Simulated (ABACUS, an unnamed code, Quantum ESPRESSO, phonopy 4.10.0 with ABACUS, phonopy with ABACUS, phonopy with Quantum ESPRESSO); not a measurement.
# KMgBr3 (Pm-3m): zone-centre modes from displaced atoms

Is this structure of KMgBr3 (Pm-3m) stable at the zone centre, and do the programs agree?

Main program and level: ABACUS 3.10.1; DFT PBE, scalar-relativistic, plane waves, PseudoDojo norm-conserving pseudopotentials (first level).

The structure was built from a prototype and need not be the compound's stable phase.

## 1. Starting point

Symmetry: Pm-3m, No. 221, cubic system. The conventional cell has a = 5.199 Å, b = 5.199 Å, c = 5.199 Å, α = 90.00°, β = 90.00°, γ = 90.00°. Nearest to K lie 12 Br at 3.68 Å. Nearest to Mg lie 6 Br at 2.60 Å. Nearest to Br lie 2 Mg at 2.60 Å and 4 K at 3.68 Å. Farther neighbours and most contacts between anions are not listed.

## 2. A probe with smearing

A cheap run with smearing and empty bands tells whether the crystal has a gap, which sets the smearing width and the k meshes later on.

This step: DFT PBE, scalar-relativistic, plane waves, PAW; PAW set soft_1 (unnamed code).

input.yaml reads:

```yaml
crystal:
  lattice:
    - [5.1992, 0.0, 0.0]
    - [0.0, 5.1992, 0.0]
    - [0.0, 0.0, 5.1992]
  atoms:
    - { symbol: K, position: [0.0, 0.0, 0.0] }
    - { symbol: Mg, position: [0.5, 0.5, 0.5] }
    - { symbol: Br, position: [0.5, 0.5, 0.0] }
    - { symbol: Br, position: [0.5, 0.0, 0.5] }
    - { symbol: Br, position: [0.0, 0.5, 0.5] }
kpoints:
  mp_grid: { grid: [4, 4, 4] }
hamiltonian:
  xc: pbe
  pseudopotentials: { kind: paw, paw: { folder: soft_1 } }
scf:
  occupations: { method: gaussian, width: 0.1 }
output:
  forces: true
  stress: true
  eigenvalues: true
```

Started as:

```console
$ dft run input.yaml --threads 2 --pin off --max-ram 5120MiB --backend cpu --events-out ev --progress --plain --runs-dir out
```

Numbers of over 12 decimals in the logs are rounded to 6 here.

Output:

```text
Engine: dft, x86_64-unknown-linux-gnu
Pseudopotentials: kind: paw
Pseudopotential: K, paw, valence charge 9, recommended cutoff 420 eV (normal), soft_1/K.paw
Pseudopotential: Mg, paw, valence charge 10, recommended cutoff 420 eV (normal), soft_1/Mg.paw
Pseudopotential: Br, paw, valence charge 7, recommended cutoff 420 eV (normal), soft_1/Br.paw
Functional definition: PBE
  parameter kappa = 0.804
  parameter beta = 0.066725
  exchange = pbe_x(kappa = kappa, mu = beta*pi^2/3)
  correlation = pbe_c(beta = beta)
Crystal: 5 atoms, lattice volume = 140.543 Å³
Basis set: ecut = 420 eV, 2777 PW (Γ), exchange–correlation on 72×72×72 points (8 copies of the dense FFT grid, shifted against one another)
Bands: 25, of which v1, the nominal top of the filled ones, is band 20 counted from 1 (19 counted from 0)
Symmetry: 48 space group operations
Space group: Pm-3m (ITA 221), of the structure as read, at distance tolerance 5.2e-5 Å
[...]
Σ components = -11818.845373   (vs F -11818.845373, Δ=0.00e0)
--- Forces (eV/Å), atoms counted from 1 ---
  atom   1  K     -0.00000000     0.00000000     0.00000000
  atom   2  Mg     0.00000000    -0.00000000    -0.00000000
  atom   3  Br     0.00000000    -0.00000000     0.00000000
  atom   4  Br     0.00000000     0.00000000    -0.00000000
  atom   5  Br     0.00000000    -0.00000000     0.00000000
  max |Σ_I F_I| component: 5.18e-29 eV/Å
--- Stress (GPa, compression-positive) ---
        2.847833       0.000000      -0.000000
        0.000000       2.847833      -0.000000
        0.000000       0.000000       2.847833
  P = ⅓ Tr σ = 2.8478 GPa (28.478 kbar)
--- Band table (eV; the first three rows and the last of 10) ---
  k-point 0: bands = [... 16 lower, 2.3197, 2.7029, 2.7029, 2.7029, 6.2175, 7.5715, 9.2632, 9.2632]
  k-point 1: bands = [... 16 lower, 2.1182, 2.1716, 2.5797, 2.5797, 7.1878, 8.3548, 9.6404, 9.9241]
  k-point 2: bands = [... 16 lower, 1.8408, 2.0353, 2.5191, 2.5191, 8.5500, 9.6043, 9.6682, 10.6316]
  k-point 9: bands = [... 16 lower, 2.0597, 3.2170, 3.2170, 3.2170, 8.5296, 8.9945, 8.9945, 8.9945]
[key lines of the parts left out:]
SCF converged after 8 iterations
Free energy (F): -11818.845373 eV
Fermi energy:    4.719146 eV
```

It took 2.3 s on 2 threads of Intel Xeon Platinum 8375C at 2.90GHz (Ice Lake), shared host; peak memory 0.42 GiB.

Numbers from this step:

```
pressure          : 2.848 GPa
gap on the k-mesh : 3.000 eV
volume per atom   : 28.11 Å³
```

A gap of 3.0 eV opens on this mesh, so the crystal is taken as an insulator; the start stands at 2.8 GPa.

## 3. Relaxing the cell, ABACUS PBE

A level has its own equilibrium cell, which is sought here. Plane waves with PseudoDojo NC potentials: the basis doesn't move with the atoms and converges with the cutoff.

This step: DFT PBE, scalar-relativistic, plane waves, PseudoDojo norm-conserving pseudopotentials (ABACUS 3.10.1).

relax.py reads:

```python
import os
import numpy as np
from ase.io import read, write
import re
import subprocess
from ase.calculators.calculator import Calculator, all_changes
from ase.data import atomic_masses, atomic_numbers
from ase.units import Bohr, GPa
from ase.constraints import FixSymmetry
from ase.optimize import BFGS
from ase.filters import FrechetCellFilter

INPUT = """INPUT_PARAMETERS
calculation scf
basis_type pw
dft_functional pbe
ecutwfc 88.0
pseudo_dir ../pseudo
smearing_method gauss
smearing_sigma 0.002
scf_thr 1e-10
scf_nmax 200
mixing_type broyden
mixing_beta 0.5
symmetry 1
cal_force 1
cal_stress 1
"""
KPT = "K_POINTS\n0\nGamma\n4 4 4 0 0 0\n"


class Abacus(Calculator):
    implemented_properties = ['energy', 'free_energy', 'forces', 'stress']

    def calculate(self, atoms=None, properties=None, system_changes=all_changes):
        super().calculate(atoms, properties, system_changes)
        a, d = self.atoms, self.directory
        elements = list(dict.fromkeys(a.symbols))
        stru = 'ATOMIC_SPECIES\n' + ''.join(f'{e} {atomic_masses[atomic_numbers[e]]:.4f} {e}.upf\n' for e in elements)
        stru += f'\nLATTICE_CONSTANT\n{1 / Bohr:.10f}\n\nLATTICE_VECTORS\n' + ''.join('%.10f %.10f %.10f\n' % tuple(v) for v in a.cell)
        stru += '\nATOMIC_POSITIONS\nDirect\n'
        for e in elements:
            x = a.get_scaled_positions(wrap=False)[a.symbols == e]
            stru += f'\n{e}\n0.0\n{len(x)}\n' + ''.join('%.10f %.10f %.10f 1 1 1\n' % tuple(v) for v in x)
        os.makedirs(d, exist_ok=True)
        for name, text in (('INPUT', INPUT), ('KPT', KPT), ('STRU', stru)):
            open(f'{d}/{name}', 'w').write(text)
        subprocess.run('abacus > abacus.out', shell=True, cwd=d, check=True)
        log = open(f'{d}/OUT.ABACUS/running_scf.log').read()
        if 'convergence has not been achieved' in log:
            raise RuntimeError('SCF not converged')
        rows = lambda head, n, k: np.array([l.split()[-3:] for l in log.split(head)[-1].split('\n') if len(l.split()) == k and re.search(r'\d\.\d', l)][:n], float)
        self.results['energy'] = self.results['free_energy'] = float(re.findall(r'!FINAL_ETOT_IS\s+(\S+)', log)[-1])
        self.results['forces'] = rows('TOTAL-FORCE (eV/Angstrom)', len(a), 4)
        if 'TOTAL-STRESS' in log:
            self.results['stress'] = -rows('TOTAL-STRESS (KBAR)', 3, 3).flat[[0, 4, 8, 5, 2, 1]] * 0.1 * GPa


def calculator(label):
    return Abacus(directory=label)

atoms = read('POSCAR')
atoms.set_constraint(FixSymmetry(atoms, symprec=1e-3))
atoms.calc = calculator('relax')
opt = BFGS(FrechetCellFilter(atoms), trajectory='relax.traj')
if not opt.run(fmax=0.002, steps=80):
    raise RuntimeError('relaxation not converged')
print('cell', atoms.cell.cellpar().round(4), 'volume per atom', round(atoms.get_volume() / len(atoms), 4))
```

POSCAR reads:

```
K  Mg Br
 1.0000000000000000
     5.1992000000000003    0.0000000000000000    0.0000000000000000
     0.0000000000000000    5.1992000000000003    0.0000000000000000
     0.0000000000000000    0.0000000000000000    5.1992000000000003
 K   Mg  Br 
   1   1   3
Direct
  0.0000000000000000  0.0000000000000000  0.0000000000000000
  0.5000000000000000  0.5000000000000000  0.5000000000000000
  0.5000000000000000  0.5000000000000000  0.0000000000000000
  0.5000000000000000  0.0000000000000000  0.5000000000000000
  0.0000000000000000  0.5000000000000000  0.5000000000000000
```

Started as:

```console
$ OMP_NUM_THREADS=2 python relax.py
```

Output:

```text
Info: Local MPI proc number: 1,OpenMP thread number: 2,Total thread number: 2,Local thread limit: 128
Info: Local MPI proc number: 1,OpenMP thread number: 2,Total thread number: 2,Local thread limit: 128
Info: Local MPI proc number: 1,OpenMP thread number: 2,Total thread number: 2,Local thread limit: 128
Info: Local MPI proc number: 1,OpenMP thread number: 2,Total thread number: 2,Local thread limit: 128
Info: Local MPI proc number: 1,OpenMP thread number: 2,Total thread number: 2,Local thread limit: 128
      [clock times left out]
Step          Energy          fmax
BFGS:    0    -3726.135843        0.500075
BFGS:    1    -3726.146295        0.474281
BFGS:    2    -3726.245777        0.043788
BFGS:    3    -3726.246761        0.004443
BFGS:    4    -3726.246774        0.000128
cell [ 5.3612  5.3612  5.3612 90.     90.     90.    ] volume per atom 30.8181
```

The steps of the relaxation:

```tsv
step	energy less that of the first step (eV)	volume (Å³)
1	0.0000	140.54
2	-0.0105	141.15
3	-0.1099	152.72
4	-0.1109	153.95
5	-0.1109	154.09
```

```tsv
conventional cell, symmetrised	before	after	change
a (Å)	5.199	5.361	+3.1 %
b (Å)	5.199	5.361	+3.1 %
c (Å)	5.199	5.361	+3.1 %
volume (Å³/atom)	28.11	30.82	+9.6 %
```

The relaxed structure:

```
K Mg Br
1.0
     5.36116    0.00000    0.00000
     0.00000    5.36116    0.00000
     0.00000    0.00000    5.36116
K Mg Br
1 1 3
Cartesian
  0.0000 0.0000 0.0000
  2.6806 2.6806 2.6806
  2.6806 2.6806 0.0000
  2.6806 0.0000 2.6806
  0.0000 2.6806 2.6806
```

Worked out from the results:

- volume per atom: 30.82 Å³

The cutoff is raised for this step, since the stress converges more slowly than the forces and a low one would shrink the cell.

## 4. Forces on displaced atoms, ABACUS PBE (own cell)

At the zone centre all cells move alike, so single atoms of the unit cell are moved, by 0.01 Å along the few directions that symmetry leaves unlike.

forces.py, as its differences from relax.py of step 3:

```diff
@@ -8,5 +8,3 @@
 from ase.units import Bohr, GPa
-from ase.constraints import FixSymmetry
-from ase.optimize import BFGS
-from ase.filters import FrechetCellFilter
+from glob import glob
 
@@ -16,3 +14,3 @@
 dft_functional pbe
-ecutwfc 88.0
+ecutwfc 76.0
 pseudo_dir ../pseudo
@@ -26,3 +24,3 @@
 cal_force 1
-cal_stress 1
+cal_stress 0
 """
@@ -61,8 +59,8 @@
 
-atoms = read('POSCAR')
-atoms.set_constraint(FixSymmetry(atoms, symprec=1e-3))
-atoms.calc = calculator('relax')
-opt = BFGS(FrechetCellFilter(atoms), trajectory='relax.traj')
-if not opt.run(fmax=0.002, steps=80):
-    raise RuntimeError('relaxation not converged')
-print('cell', atoms.cell.cellpar().round(4), 'volume per atom', round(atoms.get_volume() / len(atoms), 4))
+forces = []
+for name in sorted(glob('POSCAR-*')):
+    atoms = read(name, format='vasp')
+    atoms.calc = calculator(name.replace('POSCAR', 'disp'))
+    forces.append(atoms.get_forces())
+    print(name, 'energy', round(atoms.get_potential_energy(), 6), 'eV  largest force', round(float(abs(forces[-1]).max()), 5), 'eV/A', flush=True)
+np.save('forces.npy', np.array(forces))
```

POSCAR reads:

```
K  Mg Br
 1.0000000000000000
     5.3611570999999989    0.0000000000000000    0.0000000000000000
     0.0000000000000000    5.3611570999999989    0.0000000000000000
     0.0000000000000000    0.0000000000000000    5.3611570999999989
 K   Mg  Br 
   1   1   3
Direct
  0.0000000000000000  0.0000000000000000  0.0000000000000000
  0.5000000000000000  0.5000000000000000  0.5000000000000000
  0.5000000000000000  0.5000000000000000  0.0000000000000000
  0.5000000000000000  0.0000000000000000  0.5000000000000000
  0.0000000000000000  0.5000000000000000  0.5000000000000000
```

displace.py reads:

```python
import phonopy
from phonopy.interface.calculator import read_crystal_structure, write_supercells_with_displacements

cell, info = read_crystal_structure('POSCAR', interface_mode='vasp')
ph = phonopy.Phonopy(cell, supercell_matrix=[1, 1, 1], primitive_matrix='P')
ph.generate_displacements(distance=0.01)
write_supercells_with_displacements('vasp', ph.supercell, ph.supercells_with_displacements)
ph.save('phonopy_disp.yaml')
print(len(ph.supercells_with_displacements), 'displaced supercells of', len(ph.supercell), 'atoms')
```

Started as:

```console
$ python displace.py
$ OMP_NUM_THREADS=2 python forces.py
```

Output:

```text
Info: Local MPI proc number: 1,OpenMP thread number: 2,Total thread number: 2,Local thread limit: 128
POSCAR-001 energy -3726.240916 eV  largest force 0.00121 eV/A
Info: Local MPI proc number: 1,OpenMP thread number: 2,Total thread number: 2,Local thread limit: 128
POSCAR-002 energy -3726.240777 eV  largest force 0.02682 eV/A
Info: Local MPI proc number: 1,OpenMP thread number: 2,Total thread number: 2,Local thread limit: 128
POSCAR-003 energy -3726.240786 eV  largest force 0.03324 eV/A
```

Numbers from this step:

- net force left over, by displaced cell: 0, 0, 0 eV/Å

The largest force components lie between 0.0012 and 0.033 eV/Å; forces this small want a tight SCF.

## 5. From forces to phonons, ABACUS PBE (own cell)

Forces over shifts give the constants, symmetry fills in the rest, and the drift of the forces is removed so that the acoustic modes vanish at Γ.

phonons.py reads:

```python
import numpy as np
import phonopy

ph = phonopy.load('phonopy_disp.yaml', produce_fc=False, is_nac=False)
f = np.load('forces.npy')
ph.forces = f - f.mean(axis=1, keepdims=True)
ph.produce_force_constants()
ph.symmetrize_force_constants()
ph.run_qpoints([[0, 0, 0]])
print('THz', np.round(ph.qpoints.frequencies[0], 3))
ph.set_irreps([0, 0, 0], degeneracy_tolerance=0.05)
ph.show_irreps()
```

Started as:

```console
$ python phonons.py
```

Output:

```text
THz [-0.     0.     0.     0.882  0.882  0.882  1.311  1.311  1.311  2.887
  2.887  2.887  5.915  5.915  5.915]

-------------------------------
  Irreducible representations
-------------------------------
q-point: [0. 0. 0.]
Point group: m-3m
Point group at q-point: m-3m

Original rotation matrices:

     1         2         3         4         5         6
 --------  --------  --------  --------  --------  --------
  1  0  0  -1  0  0   0 -1  0   0  1  0  -1  0  0   1  0  0
  0  1  0   0 -1  0   1  0  0  -1  0  0   0 -1  0   0  1  0
  0  0  1   0  0 -1   0  0  1   0  0 -1   0  0  1   0  0 -1

     7         8         9        10        11        12
 --------  --------  --------  --------  --------  --------
  0  1  0   0 -1  0   1  0  0  -1  0  0   0 -1  0   0  1  0
 -1  0  0   1  0  0   0 -1  0   0  1  0  -1  0  0   1  0  0
  0  0  1   0  0 -1   0  0 -1   0  0  1   0  0 -1   0  0  1

    13        14        15        16        17        18
 --------  --------  --------  --------  --------  --------
 -1  0  0   1  0  0   0  1  0   0 -1  0   0  0  1   0  0 -1
  0  1  0   0 -1  0   1  0  0  -1  0  0   1  0  0  -1  0  0
  0  0 -1   0  0  1   0  0 -1   0  0  1   0  1  0   0 -1  0

    19        20        21        22        23        24
 --------  --------  --------  --------  --------  --------
  0  0  1   0  0 -1   0  0  1   0  0 -1   0  0  1   0  0 -1
  0 -1  0   0  1  0  -1  0  0   1  0  0   0  1  0   0 -1  0
  1  0  0  -1  0  0   0 -1  0   0  1  0  -1  0  0   1  0  0

    25        26        27        28        29        30
 --------  --------  --------  --------  --------  --------
  0  0 -1   0  0  1   0  0 -1   0  0  1   0  0 -1   0  0  1
  1  0  0  -1  0  0   0 -1  0   0  1  0  -1  0  0   1  0  0
  0 -1  0   0  1  0  -1  0  0   1  0  0   0  1  0   0 -1  0

    31        32        33        34        35        36
 --------  --------  --------  --------  --------  --------
  0  0 -1   0  0  1   0  1  0   0 -1  0   1  0  0  -1  0  0
[...]
37        38        39        40        41        42
 --------  --------  --------  --------  --------  --------
[...]
43        44        45        46        47        48
 --------  --------  --------  --------  --------  --------
[...]
Transformation matrix:

 1.000  0.000  0.000
 0.000  1.000  0.000
 0.000  0.000  1.000

Rotation matrices after transformation matrix:

     E         i        C4        S4       C4^2       sgh
 --------  --------  --------  --------  --------  --------
[...]
C4        S4       C4^2       sgh       C2        sgd
 --------  --------  --------  --------  --------  --------
[...]
C4^2       sgh       C2        sgd       C3        S6
 --------  --------  --------  --------  --------  --------
[...]
C2        sgd       C3        S6        C4        S4
 --------  --------  --------  --------  --------  --------
[...]
C3        S6        C2        sgd       C3        S6
 --------  --------  --------  --------  --------  --------
[...]
C4        S4        C3        S6        C4        S4
 --------  --------  --------  --------  --------  --------
[...]
0  1  0   0 -1  0   0  0  1   0  0 -1   0  0  1   0  0 -1
  1  0  0  -1  0  0   1  0  0  -1  0  0   0 -1  0   0  1  0

    C3        S6        C2        sgd       C3        S6
 --------  --------  --------  --------  --------  --------
  0 -1  0   0  1  0  -1  0  0   1  0  0   0 -1  0   0  1  0
  0  0  1   0  0 -1   0  0  1   0  0 -1   0  0 -1   0  0  1
 -1  0  0   1  0  0   0  1  0   0 -1  0   1  0  0  -1  0  0

    C2        sgd       C3        S6        C4        S4
 --------  --------  --------  --------  --------  --------
 -1  0  0   1  0  0   0  1  0   0 -1  0   1  0  0  -1  0  0
  0  0 -1   0  0  1   0  0 -1   0  0  1   0  0 -1   0  0  1
  0 -1  0   0  1  0  -1  0  0   1  0  0   0  1  0   0 -1  0

Character table:

  1 (  -0.000): T1u
    ( 3,   0.0) ( 3, 180.0) ( 1,   0.0) ( 1, 180.0) ( 1, 180.0) ( 1,   0.0)
    ( 1,   0.0) ( 1, 180.0) ( 1, 180.0) ( 1,   0.0) ( 1, 180.0) ( 1,   0.0)
    ( 1, 180.0) ( 1,   0.0) ( 1, 180.0) ( 1,   0.0) ( 0,   0.0) ( 0,   0.0)
    ( 1, 180.0) ( 1,   0.0) ( 0,   0.0) ( 0,   0.0) ( 1,   0.0) ( 1, 180.0)
    ( 0,   0.0) ( 0,   0.0) ( 1, 180.0) ( 1,   0.0) ( 0,   0.0) ( 0,   0.0)
    ( 1,   0.0) ( 1, 180.0) ( 0,   0.0) ( 0,   0.0) ( 1,   0.0) ( 1, 180.0)
    ( 0,   0.0) ( 0,   0.0) ( 1, 180.0) ( 1,   0.0) ( 0,   0.0) ( 0,   0.0)
    ( 1, 180.0) ( 1,   0.0) ( 0,   0.0) ( 0,   0.0) ( 1,   0.0) ( 1, 180.0)

  4 (   0.882): T1u
    ( 3,   0.0) ( 3, 180.0) ( 1,   0.0) ( 1, 180.0) ( 1, 180.0) ( 1,   0.0)
    ( 1,   0.0) ( 1, 180.0) ( 1, 180.0) ( 1,   0.0) ( 1, 180.0) ( 1,   0.0)
    ( 1, 180.0) ( 1,   0.0) ( 1, 180.0) ( 1,   0.0) ( 0,   0.0) ( 0,   0.0)
    ( 1, 180.0) ( 1,   0.0) ( 0,   0.0) ( 0,   0.0) ( 1,   0.0) ( 1, 180.0)
    ( 0,   0.0) ( 0,   0.0) ( 1, 180.0) ( 1,   0.0) ( 0,   0.0) ( 0,   0.0)
    ( 1,   0.0) ( 1, 180.0) ( 0,   0.0) ( 0,   0.0) ( 1,   0.0) ( 1, 180.0)
    ( 0,   0.0) ( 0,   0.0) ( 1, 180.0) ( 1,   0.0) ( 0,   0.0) ( 0,   0.0)
    ( 1, 180.0) ( 1,   0.0) ( 0,   0.0) ( 0,   0.0) ( 1,   0.0) ( 1, 180.0)

  7 (   1.311): T2u
[...]
10 (   2.887): T1u
[...]
13 (   5.915): T1u
    ( 3,   0.0) ( 3, 180.0) ( 1,   0.0) ( 1, 180.0) ( 1, 180.0) ( 1,   0.0)
    ( 1,   0.0) ( 1, 180.0) ( 1, 180.0) ( 1,   0.0) ( 1, 180.0) ( 1,   0.0)
    ( 1, 180.0) ( 1,   0.0) ( 1, 180.0) ( 1,   0.0) ( 0,   0.0) ( 0,   0.0)
    ( 1, 180.0) ( 1,   0.0) ( 0,   0.0) ( 0,   0.0) ( 1,   0.0) ( 1, 180.0)
    ( 0,   0.0) ( 0,   0.0) ( 1, 180.0) ( 1,   0.0) ( 0,   0.0) ( 0,   0.0)
    ( 1,   0.0) ( 1, 180.0) ( 0,   0.0) ( 0,   0.0) ( 1,   0.0) ( 1, 180.0)
    ( 0,   0.0) ( 0,   0.0) ( 1, 180.0) ( 1,   0.0) ( 0,   0.0) ( 0,   0.0)
    ( 1, 180.0) ( 1,   0.0) ( 0,   0.0) ( 0,   0.0) ( 1,   0.0) ( 1, 180.0)
```

Worked out from the results:

```yaml
highest_optical_zone_centre_mode_no_lo_to_term: 197.3 cm⁻¹
lowest_optical_zone_centre_mode: 29.43 cm⁻¹
```

No LO-TO term; unit eigenvectors of the mass-weighted matrix. Modes at Γ, with each element's share of the kinetic energy:

```tsv
mode	frequency (cm⁻¹)	symmetry	K %	Mg %	Br %
1	0.0	T1u	13	8	79
2	0.0	T1u	13	8	79
3	0.0	T1u	13	8	79
4	29.4	T1u	84	0	16
5	29.4	T1u	84	0	16
6	29.4	T1u	84	0	16
7	43.7	T2u	0	0	100
8	43.7	T2u	0	0	100
9	43.7	T2u	0	0	100
10	96.3	T1u	3	25	72
11	96.3	T1u	3	25	72
12	96.3	T1u	3	25	72
13	197.3	T1u	0	67	33
14	197.3	T1u	0	67	33
15	197.3	T1u	0	67	33
```

Displacements in mode 6 (29.4 cm⁻¹), the largest set to 1:
```
K1   0.00  0.15  1.00
Mg2  0.00  0.00  0.03
Br3  0.00 -0.03 -0.08
Br4  0.00 -0.01 -0.21
Br5  0.00 -0.03 -0.21
```

Displacements in mode 14 (197.3 cm⁻¹), the largest set to 1:
```
K1   0.00 -0.04 -0.02
Mg2  0.00  1.00  0.47
Br3  0.00  0.05 -0.18
Br4  0.00 -0.38  0.02
Br5  0.00  0.05  0.02
```

The lowest optical mode at Γ lies at 29 cm⁻¹.

[end of part 1 of 2]

[Host names and launcher messages were left out of these logs when they were recorded.]

[Logs are printed without paths, hosts, clocks, repeated set-up lines and the standing remarks that a program may print on its own settings, such as how far it seeks lower states.]

[Hosts, paths, dates, database ids (printed as entryN), source tags and the programs' standing remarks are cut or masked in the printed files.]

[This study's Quantum ESPRESSO runs used version 7.5.]
